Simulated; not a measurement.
# The stack of 1T-HfS2 under 2H-NbSeTe, upper layer turned by 180° between two gates, part 2 of 2

How do the bands of the stack of 1T-HfS2 under 2H-NbSeTe, upper layer turned by 180° follow a displacement field between two gates?

Plane-wave DFT, PBEsol-D3(BJ), built-in PAW (the session's first sound run).

So far. Step 8 (Gated layer, displacement field 5.43 V/nm): There is no gap.

### 10. A changed input

This step: plane-wave DFT, PBEsol-D3(BJ), built-in PAW, but for the change named below.

A run with a changed input: it repeats the earlier run at 1.81 V/nm with scf.mixing.algorithm to msr1, scf.mixing.beta to 0.7, hamiltonian.xc from pbesol to revpbe and crystal.symmetry from detect: true to detect: false.

Input file input.yaml:

```yaml
crystal:
  lattice:
    - [3.5185638657, 0.0, 0.0]
    - [-1.7592819328, 3.0471656925, 0.0]
    - [0.0, 0.0, 49.3947360553]
  atoms:
    - { symbol: S, position: [0.6666666667, 0.3333333333, 0.4049014449] }
    - { symbol: Hf, position: [0.0, 0.0, 0.4347597288] }
    - { symbol: S, position: [0.3333333333, 0.6666666667, 0.4647537002] }
    - { symbol: Te, position: [0.0, 0.0, 0.524536709] }
    - { symbol: Nb, position: [0.3333333333, 0.6666666667, 0.5630847427] }
    - { symbol: Se, position: [0.0, 0.0, 0.5950985551] }
  periodic: [true, true, false]
  symmetry: { detect: false }
kpoints:
  mp_grid: { grid: [24, 24, 1] }
  band_path:
    path: [[0, 0, 0], [0.5, 0, 0], [0.33333333, 0.33333333, 0], [0, 0, 0]]
    npoints: 16
hamiltonian:
  xc: revpbe
  dispersion: d3bj
scf:
  occupations: { method: fermi_dirac, width: 0.05 }
  convergence: { dr2_threshold: 1.0e-10 }
  mixing: { algorithm: msr1, beta: 0.7 }
output:
  forces: true
  eigenvalues: true
  write_potential: true
  write_density: true
  volumetric_format: npy
external_charges:
  - { charge: 0, barrier: 10, axis: 3, height: 31.895, sigma: 0.25 }
  - { charge: -0.010722, axis: 3, height: 33.395, sigma: 0.33 }
  - { charge: 0, barrier: 10, axis: 3, height: 17.5, sigma: 0.25 }
  - { charge: 0.010722, axis: 3, height: 16.0, sigma: 0.33 }
```

The run is started by

```bash
$ dft run input.yaml --threads 4 --pin off --max-ram 12288MiB --backend cpu --events-out ev --progress --plain --runs-dir out
```

Wall time 7.7 min (4 threads of Arm Neoverse V1, shared host); peak memory 4.5 GiB; 31 min of CPU time.

This step gave:

```
energy at zero smearing                                                             : -34566.6816 eV
potential beyond the upper barrier and gate, less the barrier, from the Fermi level : 5.464 eV
```

The electronic bands at the labelled points (eV, zero at the Fermi level):

```csv
point,band 38,band 39,band 40,band 41,band 42,band 43,band 44,band 45
Γ,-0.94,-0.94,-0.45,-0.45,0.60,1.15,1.15,1.80
halfway,-1.89,-1.74,-1.05,-0.74,-0.14,0.59,2.16,2.47
M,-2.43,-2.02,-1.44,-0.42,-0.33,0.04,2.37,2.66
halfway,-2.71,-2.48,-1.96,-1.41,0.17,0.99,2.22,2.83
K,-3.09,-2.82,-2.46,-1.51,0.40,1.82,2.10,2.50
halfway,-2.44,-1.78,-1.31,-0.85,-0.04,1.34,1.57,2.10
Γ,-0.94,-0.94,-0.45,-0.45,0.60,1.15,1.15,1.80
```

Force by atom:

```csv
atom,x (eV/Å),y (eV/Å),z (eV/Å),size
S1,0.000,0.000,-0.284,0.284
Hf2,0.000,0.000,0.115,0.115
S3,0.000,0.000,0.227,0.227
Te4,0.000,0.000,-0.245,0.245
Nb5,0.000,0.000,-0.066,0.066
Se6,0.000,0.000,0.221,0.221
```

```csv
quantity,this run,earlier run,difference
"potential beyond the upper barrier and gate, less the barrier, from the Fermi level (eV)",5.464,5.631,-0.17
```

It moves by -0.167 eV.

Of the bands kept, 1 crosses the Fermi level on this path.

### 11. A changed input

This step: plane-wave DFT, PBEsol-D3(BJ), built-in PAW.

Another changed input: it repeats the earlier run at 1.81 V/nm with scf.occupations.width from 0.05 to 0.001 and scf.algorithm to density_mixing.

input.yaml: that of step 10 with these lines changed.

```diff
@@ -13,3 +13,3 @@
   periodic: [true, true, false]
-  symmetry: { detect: false }
+  symmetry: { detect: true }
 kpoints:
@@ -20,8 +20,8 @@
 hamiltonian:
-  xc: revpbe
+  xc: pbesol
   dispersion: d3bj
 scf:
-  occupations: { method: fermi_dirac, width: 0.05 }
+  occupations: { method: fermi_dirac, width: 0.001 }
   convergence: { dr2_threshold: 1.0e-10 }
-  mixing: { algorithm: msr1, beta: 0.7 }
+  algorithm: density_mixing
 output:
```

Run time: 2.2 min. Hardware: 4 threads; peak memory 1.7 GiB.

This step gave:

| Item | Value |
| --- | --- |
| potential beyond the upper barrier and gate, less the barrier, from the Fermi level | 5.659 eV |

Electronic bands along the path, in eV, zero at the Fermi level:

```csv
point,band 38,band 39,band 40,band 41,band 42,band 43,band 44,band 45
Γ,-0.85,-0.85,-0.40,-0.40,0.62,1.12,1.12,1.76
halfway,-1.82,-1.67,-1.01,-0.70,-0.12,0.54,2.16,2.47
M,-2.38,-1.94,-1.40,-0.37,-0.32,0.00,2.40,2.67
halfway,-2.66,-2.43,-1.93,-1.36,0.18,0.97,2.24,2.85
K,-3.02,-2.77,-2.41,-1.45,0.41,1.83,2.05,2.47
halfway,-2.39,-1.71,-1.27,-0.81,-0.01,1.30,1.55,2.11
Γ,-0.85,-0.85,-0.40,-0.40,0.62,1.12,1.12,1.76
```

Force by atom:

```csv
atom,x (eV/Å),y (eV/Å),z (eV/Å),size
S1,0.000,0.000,0.048,0.048
Hf2,0.000,0.000,0.069,0.069
S3,0.000,0.000,-0.025,0.025
Te4,0.000,0.000,0.021,0.021
Nb5,0.000,0.000,-0.029,0.029
Se6,0.000,0.000,-0.112,0.112
```

```csv
quantity,this run,earlier run,difference
"potential beyond the upper barrier and gate, less the barrier, from the Fermi level (eV)",5.659,5.631,0.027
```

It moves by +0.0274 eV.

Of the bands kept, 2 cross the Fermi level on this path.

### 12. Results

```json
{"gap with uncharged gates": "none", "electrostatic distance between the gates": "6.31 Å", "geometric distance between the gates": "17.4 Å", "gap at 5.43 V/nm": "none"}
```

**Reading.** The stack has no gap, with or without a field of 5.4 V/nm. The layers screen the field: the voltage is that of a vacuum gap 11.1 Å narrower than the real distance. The gates are charged sheets behind model barriers, not atoms. Gaps are the smaller of those on the path and on the mesh; band edges between these points would make them smaller still. The first relaxation ran with spin and lost its moment, and the later runs have none; other magnetic states were not tried. Spin-orbit coupling is left out, which matters for the bands of elements this heavy. With this functional, D3(BJ) tends to leave the relaxed cell short of measured lattice constants, by some per cent.

[Logs are printed without paths, hosts, clocks, repeated set-up lines and the standing remarks that a program may print on its own settings, such as how far it seeks lower states.]

[Hosts, paths, dates, database ids (printed as entryN), source tags and the programs' standing remarks are cut or masked in the printed files.]

[Maps of the electrostatic potential energy from the program leave out the sawtooth potential of an applied field or a dipole correction, so their vacuum need not be flat; planar profiles and work functions include it.]
